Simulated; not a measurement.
# Amorphous C: valence band and core levels, part 4 of 7

How wide do site differences make the core lines of amorphous C?

DFT, PBEsol, plane-wave PAW, default files, scalar-relativistic.

So far. Step 4 (Dynamics at 1925 K): Beyond half the shortest lattice vector, 3.3 Å, g(r) counts periodic images.

## Step 5: Dynamics at 300 K

A short run with the thermostat set to 300 K, starting from rest and too brief to equilibrate, lets it settle further; the cutoff and mesh are cut down, since only a plausible structure is wanted.

Input file input.yaml:

```yaml
crystal:
  lattice:
    - [6.5121219206, 0.0, 0.0]
    - [0.0, 6.5121219206, 0.0]
    - [0.0, 0.0, 6.5121219206]
  atoms:
    - { symbol: C, position: [0.2705955294, 0.2650523598, 0.9001483537] }
    - { symbol: C, position: [0.1614838127, 0.5894685352, 0.7342666727] }
    - { symbol: C, position: [0.0907914418, -0.0512209372, 0.1785528144] }
    - { symbol: C, position: [0.3839870283, 0.2015335419, 0.0923938208] }
    - { symbol: C, position: [0.2939663103, 0.5517688944, 0.5572604756] }
    - { symbol: C, position: [0.6374491451, 0.9547403346, 0.7420805096] }
    - { symbol: C, position: [0.4257501206, -0.1148221031, 0.37417757] }
    - { symbol: C, position: [0.3193680572, 0.7618320112, 0.4954188955] }
    - { symbol: C, position: [0.7355036633, -0.0859175223, 0.1315704372] }
    - { symbol: C, position: [0.2261382217, 0.8142620136, 0.727883202] }
    - { symbol: C, position: [0.5493059639, 0.4364332986, 0.3587239929] }
    - { symbol: C, position: [0.5000976856, 0.5960479808, 0.8882168118] }
    - { symbol: C, position: [0.9888196515, 0.4554414989, 0.6587294901] }
    - { symbol: C, position: [0.3552790445, 0.305625235, 0.2932234538] }
    - { symbol: C, position: [0.4720736462, 0.8189317282, 0.7961777459] }
    - { symbol: C, position: [0.0371809776, 0.1715450409, 0.8472365934] }
    - { symbol: C, position: [0.0596043325, -0.0387041177, 0.7655528675] }
    - { symbol: C, position: [-0.0396473673, 0.4253748766, 0.445361057] }
    - { symbol: C, position: [0.6112482044, 0.8112828284, 0.2921628143] }
    - { symbol: C, position: [-0.2080153278, 0.2412115797, 0.1735068369] }
    - { symbol: C, position: [0.7733290289, 0.3796834468, 0.3223930014] }
    - { symbol: C, position: [0.6483728876, 0.1810194525, 0.8044063614] }
    - { symbol: C, position: [0.9074438932, 0.0497874363, 0.1946477704] }
    - { symbol: C, position: [0.6965894641, 0.5768448263, -0.0014669856] }
    - { symbol: C, position: [0.8451271422, 0.8747274656, 0.7610615112] }
    - { symbol: C, position: [0.6059242522, 0.1616757585, 0.062097606] }
    - { symbol: C, position: [0.8663136653, 0.3024772019, 0.7966899885] }
    - { symbol: C, position: [0.1815482925, 0.5864501346, 0.1151575524] }
    - { symbol: C, position: [0.4262698535, 0.3833553798, 0.5828355564] }
    - { symbol: C, position: [0.6346980038, 0.5990412015, 0.2511690383] }
    - { symbol: C, position: [0.4458960267, 0.279851164, 0.7586716093] }
    - { symbol: C, position: [0.2783052736, 0.51403336, 0.9345092858] }
    - { symbol: C, position: [0.8348701161, 0.745352838, 0.9572712213] }
    - { symbol: C, position: [0.1908455381, 0.4727602907, 0.3344915186] }
    - { symbol: C, position: [0.3082023825, 0.0188907997, 0.2430442078] }
    - { symbol: C, position: [0.0446450573, 0.7674768184, 0.093034575] }
kpoints:
  mp_grid: { grid: [1, 1, 1] }
scf:
  occupations: { method: fermi_dirac, width: 0.1 }
  n_extra_bands: 24
hamiltonian:
  xc: pbesol
  pseudopotentials: { kind: paw }
output:
  forces: true
basis:
  ecutwfc: 320
md:
  timestep: 1.5
  n_steps: 80
  ensemble: nvt_langevin
  temperature: 300
  seed: 1
```

Run with:

```
> dft run input.yaml --threads 3 --pin off --max-ram 8192MiB --backend cpu --events-out ev --progress --plain --runs-dir out
```

Numbers of over 12 decimals in the logs are rounded to 6 here.

Output:

```text
[...]
Crystal: 36 atoms, lattice volume = 276.164 Å³
Basis set: ecut = 320 eV, 3695 PW (Γ), exchange–correlation on 80×80×80 points (8 copies of the dense FFT grid, shifted against one another)
Bands: 96, of which v1, the nominal top of the filled ones, is band 72 counted from 1 (71 counted from 0)
Symmetry: 1 space group operations
k-points: 1
[...]
SCF iter   1: F=—  HF=-8843.002417 eV  |F-HF|=—  |Δ(HF+E_count)|=         —  Δρ=2.06e-2  dr2=1.17e0  ethr=1.77e-3  ⟨swp⟩=7.0  Hψ=456  notcnv=0  defer=6
[...]
SCF iter  11: F=-8842.702199 eV  HF=-8842.702199 eV  |F-HF|=2.85e-9  |Δ(HF+E_count)|=   8.61e-8  Δρ=2.48e-6  dr2=2.74e-8  ethr=2.50e-11  ⟨swp⟩=4.0  Hψ=312  notcnv=0
SCF 1 converged in 11 iterations: F = -8842.702199 eV  dr2 = 2.74e-8
[...]
md step     0: t =     0.00 fs  T =     0.0 K  F+E_penalty+E_count = -8842.70219934 eV  E_kin = 0.000000 eV  (11 SCF iters)
[...]
SCF iter   8: F=-8843.182473 eV  HF=-8843.182473 eV  |F-HF|=2.99e-9  |Δ(HF+E_count)|=   1.06e-8  Δρ=1.52e-6  dr2=8.00e-9  ethr=2.50e-11  ⟨swp⟩=4.0  Hψ=288  notcnv=0
SCF 2 converged in 8 iterations: F = -8843.182473 eV  dr2 = 8.00e-9
md step     1: t =     1.50 fs  T =   110.5 K  F+E_penalty+E_count = -8843.18247252 eV  E_kin = 0.514388 eV  (8 SCF iters)
[...]
SCF iter   9: F=-8844.408144 eV  HF=-8844.408144 eV  |F-HF|=3.39e-9  |Δ(HF+E_count)|=   3.27e-8  Δρ=1.94e-6  dr2=1.56e-8  ethr=2.50e-11  ⟨swp⟩=4.0  Hψ=289  notcnv=0
SCF 3 converged in 9 iterations: F = -8844.408144 eV  dr2 = 1.56e-8
[...]
md step     2: t =     3.00 fs  T =   367.9 K  F+E_penalty+E_count = -8844.40814445 eV  E_kin = 1.711956 eV  (9 SCF iters)
[... from here on, the SCF cycles and remarks between the steps are left out ...]
md step     3: t =     4.50 fs  T =   666.9 K  F+E_penalty+E_count = -8845.90724642 eV  E_kin = 3.103255 eV  (9 SCF iters)
md step     4: t =     6.00 fs  T =   904.9 K  F+E_penalty+E_count = -8847.22609287 eV  E_kin = 4.210876 eV  (10 SCF iters)
md step     5: t =     7.50 fs  T =  1066.3 K  F+E_penalty+E_count = -8848.09227478 eV  E_kin = 4.961969 eV  (7 SCF iters)
md step     6: t =     9.00 fs  T =  1102.8 K  F+E_penalty+E_count = -8848.43955305 eV  E_kin = 5.131761 eV  (7 SCF iters)
md step     7: t =    10.50 fs  T =  1075.4 K  F+E_penalty+E_count = -8848.37618130 eV  E_kin = 5.004039 eV  (7 SCF iters)
md step     8: t =    12.00 fs  T =   996.5 K  F+E_penalty+E_count = -8848.11377990 eV  E_kin = 4.636981 eV  (7 SCF iters)
md step     9: t =    13.50 fs  T =   919.9 K  F+E_penalty+E_count = -8847.92536508 eV  E_kin = 4.280537 eV  (8 SCF iters)
md step    10: t =    15.00 fs  T =   907.6 K  F+E_penalty+E_count = -8847.90578674 eV  E_kin = 4.223173 eV  (9 SCF iters)
md step    11: t =    16.50 fs  T =   910.4 K  F+E_penalty+E_count = -8847.94557611 eV  E_kin = 4.236563 eV  (7 SCF iters)
md step    12: t =    18.00 fs  T =   866.8 K  F+E_penalty+E_count = -8847.97206792 eV  E_kin = 4.033342 eV  (7 SCF iters)
md step    13: t =    19.50 fs  T =   853.0 K  F+E_penalty+E_count = -8848.02458667 eV  E_kin = 3.969160 eV  (6 SCF iters)
md step    14: t =    21.00 fs  T =   845.3 K  F+E_penalty+E_count = -8848.13471755 eV  E_kin = 3.933668 eV  (7 SCF iters)
md step    15: t =    22.50 fs  T =   836.9 K  F+E_penalty+E_count = -8848.28942921 eV  E_kin = 3.894605 eV  (7 SCF iters)
md step    16: t =    24.00 fs  T =   850.0 K  F+E_penalty+E_count = -8848.43237298 eV  E_kin = 3.955517 eV  (7 SCF iters)
md step    17: t =    25.50 fs  T =   853.4 K  F+E_penalty+E_count = -8848.51421122 eV  E_kin = 3.971341 eV  (7 SCF iters)
md step    18: t =    27.00 fs  T =   838.4 K  F+E_penalty+E_count = -8848.51259485 eV  E_kin = 3.901160 eV  (7 SCF iters)
md step    19: t =    28.50 fs  T =   805.1 K  F+E_penalty+E_count = -8848.46367849 eV  E_kin = 3.746486 eV  (7 SCF iters)
md step    20: t =    30.00 fs  T =   770.7 K  F+E_penalty+E_count = -8848.45890060 eV  E_kin = 3.586284 eV  (10 SCF iters)
md step    21: t =    31.50 fs  T =   774.1 K  F+E_penalty+E_count = -8848.49972155 eV  E_kin = 3.602393 eV  (6 SCF iters)
md step    22: t =    33.00 fs  T =   768.5 K  F+E_penalty+E_count = -8848.53564423 eV  E_kin = 3.576159 eV  (7 SCF iters)
md step    23: t =    34.50 fs  T =   756.4 K  F+E_penalty+E_count = -8848.53173721 eV  E_kin = 3.519570 eV  (7 SCF iters)
md step    24: t =    36.00 fs  T =   722.4 K  F+E_penalty+E_count = -8848.46881667 eV  E_kin = 3.361805 eV  (6 SCF iters)
md step    25: t =    37.50 fs  T =   699.7 K  F+E_penalty+E_count = -8848.34972861 eV  E_kin = 3.255992 eV  (6 SCF iters)
md step    26: t =    39.00 fs  T =   655.9 K  F+E_penalty+E_count = -8848.21186857 eV  E_kin = 3.052220 eV  (7 SCF iters)
md step    27: t =    40.50 fs  T =   644.4 K  F+E_penalty+E_count = -8848.18147032 eV  E_kin = 2.998490 eV  (7 SCF iters)
md step    28: t =    42.00 fs  T =   668.8 K  F+E_penalty+E_count = -8848.31312595 eV  E_kin = 3.112304 eV  (7 SCF iters)
md step    29: t =    43.50 fs  T =   701.0 K  F+E_penalty+E_count = -8848.51162656 eV  E_kin = 3.261855 eV  (7 SCF iters)
md step    30: t =    45.00 fs  T =   707.3 K  F+E_penalty+E_count = -8848.66047534 eV  E_kin = 3.291192 eV  (9 SCF iters)
md step    31: t =    46.50 fs  T =   711.7 K  F+E_penalty+E_count = -8848.72918097 eV  E_kin = 3.311722 eV  (6 SCF iters)
md step    32: t =    48.00 fs  T =   683.0 K  F+E_penalty+E_count = -8848.72152136 eV  E_kin = 3.178119 eV  (7 SCF iters)
md step    33: t =    49.50 fs  T =   652.9 K  F+E_penalty+E_count = -8848.66411143 eV  E_kin = 3.038054 eV  (7 SCF iters)
md step    34: t =    51.00 fs  T =   625.8 K  F+E_penalty+E_count = -8848.57619393 eV  E_kin = 2.912074 eV  (7 SCF iters)
md step    35: t =    52.50 fs  T =   600.3 K  F+E_penalty+E_count = -8848.45524587 eV  E_kin = 2.793272 eV  (6 SCF iters)
md step    36: t =    54.00 fs  T =   579.0 K  F+E_penalty+E_count = -8848.33140233 eV  E_kin = 2.694385 eV  (7 SCF iters)
md step    37: t =    55.50 fs  T =   583.1 K  F+E_penalty+E_count = -8848.25968157 eV  E_kin = 2.713309 eV  (7 SCF iters)
md step    38: t =    57.00 fs  T =   588.8 K  F+E_penalty+E_count = -8848.28347224 eV  E_kin = 2.739839 eV  (7 SCF iters)
md step    39: t =    58.50 fs  T =   599.2 K  F+E_penalty+E_count = -8848.42920535 eV  E_kin = 2.788348 eV  (6 SCF iters)
[...]
md step    60: t =    90.00 fs  T =   542.6 K  F+E_penalty+E_count = -8849.20761516 eV  E_kin = 2.524690 eV  (10 SCF iters)
md step    61: t =    91.50 fs  T =   539.7 K  F+E_penalty+E_count = -8849.20538726 eV  E_kin = 2.511617 eV  (7 SCF iters)
md step    62: t =    93.00 fs  T =   531.3 K  F+E_penalty+E_count = -8849.24087348 eV  E_kin = 2.472281 eV  (6 SCF iters)
md step    63: t =    94.50 fs  T =   542.4 K  F+E_penalty+E_count = -8849.29089888 eV  E_kin = 2.523762 eV  (7 SCF iters)
md step    64: t =    96.00 fs  T =   555.8 K  F+E_penalty+E_count = -8849.30434330 eV  E_kin = 2.586272 eV  (6 SCF iters)
md step    65: t =    97.50 fs  T =   542.7 K  F+E_penalty+E_count = -8849.26121570 eV  E_kin = 2.525211 eV  (7 SCF iters)
md step    66: t =    99.00 fs  T =   502.0 K  F+E_penalty+E_count = -8849.21069235 eV  E_kin = 2.336205 eV  (7 SCF iters)
md step    67: t =   100.50 fs  T =   537.6 K  F+E_penalty+E_count = -8849.19858545 eV  E_kin = 2.501743 eV  (6 SCF iters)
md step    68: t =   102.00 fs  T =   523.3 K  F+E_penalty+E_count = -8849.21137335 eV  E_kin = 2.434873 eV  (7 SCF iters)
md step    69: t =   103.50 fs  T =   528.1 K  F+E_penalty+E_count = -8849.21831064 eV  E_kin = 2.457221 eV  (7 SCF iters)
md step    70: t =   105.00 fs  T =   512.6 K  F+E_penalty+E_count = -8849.19955195 eV  E_kin = 2.385214 eV  (9 SCF iters)
md step    71: t =   106.50 fs  T =   523.6 K  F+E_penalty+E_count = -8849.17294782 eV  E_kin = 2.436290 eV  (7 SCF iters)
SCF iter   1: F=—  HF=-8849.171778 eV  |F-HF|=—  |Δ(HF+E_count)|=         —  Δρ=6.41e-4  dr2=8.55e-4  ethr=7.84e-6  ⟨swp⟩=5.0  Hψ=239  notcnv=0  defer=13
[...]
SCF iter   7: F=-8849.171449 eV  HF=-8849.171449 eV  |F-HF|=1.02e-10  |Δ(HF+E_count)|=   1.00e-8  Δρ=1.20e-6  dr2=6.50e-9  ethr=2.50e-11  ⟨swp⟩=4.0  Hψ=288  notcnv=0
SCF 73 converged in 7 iterations: F = -8849.171449 eV  dr2 = 6.50e-9
md step    72: t =   108.00 fs  T =   513.7 K  F
```

It took 60 s on 3 threads of Intel Xeon at 2.80GHz (Skylake/Cascade Lake), shared host; peak memory 0.36 GiB; 2.2 min of CPU time.

The trajectory, sampled:

```
time (fs)  T (K)  potential (meV/atom)
      0.0      0                   0.0
      7.5   1066                -149.7
     16.5    910                -145.6
     24.0    850                -159.2
     31.5    774                -161.0
     40.5    644                -152.2
     48.0    683                -167.2
     55.5    583                -154.4
     64.5    738                -178.0
     72.0    635                -171.5
     79.5    535                -174.3
     88.5    561                -181.7
     96.0    556                -183.4
    103.5    528                -181.0
    112.5    547                -186.0
    120.0    539                -189.2
```

Mean square displacement at the end: C 0.048 Å².

Positions (Å) and forces (eV/Å) at 120.0 fs:

```xyz
36
Lattice="6.512 0.000 0.000 0.000 6.512 0.000 0.000 0.000 6.512" Properties=species:S:1:pos:R:3:forces:R:3 pbc="T T T"
C     1.844    1.627    5.853   -0.921    2.080   -1.768
C     0.918    3.704    4.748    0.869    0.882    2.243
C     0.480   -0.392    1.614   -1.129    1.469   -0.517
C     2.531    1.090    0.533   -0.293   -0.935    3.133
C     1.870    3.597    3.542   -0.306   -1.643    0.167
C     4.202    6.080    4.871    0.754   -1.003   -0.717
C     2.743   -0.702    2.515    0.845   -0.402   -0.979
C     2.188    5.047    3.559    0.177   -0.943    1.473
C     4.700   -0.513    0.838   -1.046    0.899    2.556
C     1.327    5.337    4.753   -0.431    0.324   -0.029
C     3.505    2.532    2.396    0.337    0.078    1.070
C     3.015    3.998    5.926    2.270    1.695    0.452
C     6.157    2.968    4.337    0.594   -0.313    0.596
C     2.157    1.852    1.906    1.690   -1.937   -1.124
C     2.912    5.232    5.027   -0.036   -0.989    0.670
C     0.345    1.098    5.323    2.156   -1.113    0.835
C     0.251   -0.232    5.024    0.042   -0.946   -0.649
C    -0.327    2.784    2.924   -0.173   -0.829    0.447
C     3.861    5.261    1.961    1.719   -1.413   -2.848
C    -1.247    1.532    0.940   -2.330    2.134    0.135
C     5.050    2.496    2.046    0.352    0.080    0.087
C     4.316    1.005    5.210   -2.860    1.202    0.980
C     5.793    0.340    1.415    1.691   -2.138    0.135
C     4.233    3.884    0.143   -2.615    0.194    0.332
C     5.478    5.487    5.087   -1.187    0.536    0.718
C     4.056    0.766    0.277   -0.836    1.857    0.120
C     5.621    1.840    5.331    0.567    1.990   -1.049
C     1.003    3.773    0.961    1.335   -0.722   -0.946
C     2.959    2.590    3.782   -0.169    2.091   -1.749
C     4.067    3.703    1.621   -0.147    1.318    1.096
C     2.967    1.782    4.823    1.444   -2.147    0.657
C     1.672    3.275    6.166   -1.305   -0.986   -1.580
C     5.353    4.955    6.506    0.445   -1.720   -0.353
C     1.191    2.989    2.302   -1.207    0.780   -1.429
C     1.910    0.306    1.835   -0.672    0.422   -1.436
C     0.172    4.869    0.921    0.376    0.147   -0.727
```

The pair distribution g(r), C–C has structure finer than the step of the table below, so its rows give means over 0.2 Å, whole bins alone (the curve runs from 0.0285 to 4.53 Å). Peaks (Å: height): 1.57: 4.00, 2.65: 1.99, 3.39: 1.27.

From the last frames. Pair distribution g(r), C–C against r; means over each step:

```csv
r (Å),"pair distribution g(r), C–C"
1.0,0
1.2,0.0674
1.4,1.71
1.6,2.75
1.8,0.0682
2.0,0.0571
2.2,0.327
2.4,1.12
2.6,1.84
2.8,1.01
3.0,0.757
3.2,0.817
3.4,1.13
3.6,1.10
3.8,1.05
4.0,1.07
4.2,0.869
4.4,1.01
```

Beyond half the shortest lattice vector, 3.3 Å, g(r) counts periodic images.

Numbers from this step:

- free energy: -8849.5120 eV
- energy at zero smearing: -8849.5068 eV
- smearing term TS: 0.01041 eV
- Fermi energy: 8.872 eV
- gap by band count: 1.124 eV

(Part 4 of 7 ends here.)

[Logs are printed without paths, hosts, clocks, repeated set-up lines and the standing remarks that a program may print on its own settings, such as how far it seeks lower states.]

[Hosts, paths, dates, database ids (printed as entryN), source tags and the programs' standing remarks are cut or masked in the printed files.]

[Maps of the electrostatic potential energy from the program leave out the sawtooth potential of an applied field or a dipole correction, so their vacuum need not be flat; work functions include it.]
